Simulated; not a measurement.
# Calculated records

```
Work function of Li(111): what the settings cost and change
1.0
     4.93561    0.00000    0.00000
     2.46780    4.27436    0.00000
     0.00000    0.00000   28.07476
Li
11
Direct
  0.66667 0.66667 0.32057
  0.00000 0.00000 0.35646
  0.33333 0.33333 0.39234
  0.66667 0.66667 0.42823
  0.00000 0.00000 0.46411
  0.33333 0.33333 0.50000
  0.66667 0.66667 0.53589
  0.00000 0.00000 0.57177
  0.33333 0.33333 0.60766
  0.66667 0.66667 0.64354
  0.00000 0.00000 0.67943
# method: plane-wave DFT, PBE, built-in PAW (and 7 further levels or steps)
# program: unnamed code
# settings of one run: metal Li, face 111, setting PBE, built-in PAW (420 eV)
# cost: 10 runs, 13 min in all on 2 threads of Arm Neoverse N1, shared host (the runs of this entry)
# notes: The program’s warnings: xc potential rough in thin density. The ladder’s slabs use the tabulated experimental lattice constant (two decimals; a low-temperature value for the alkali metals).
# work function, PBE, built-in PAW (420 eV): 2.887 eV
# work function, LDA, built-in PAW (420 eV): 2.969 eV
# work function, r2SCAN, built-in PAW (500 eV): 2.861 eV
# work function, PBE, all layers relaxed: 2.780 eV
```

[Logs are printed without paths, hosts, clocks, repeated set-up lines and the standing remarks that a program may print on its own settings, such as how far it seeks lower states.]

[Hosts, paths, dates, database ids (printed as entryN), source tags and the programs' standing remarks are cut or masked in the printed files.]

[Maps of the electrostatic potential energy from the program leave out the sawtooth potential of an applied field or a dipole correction, so their vacuum need not be flat; planar profiles and work functions include it.]
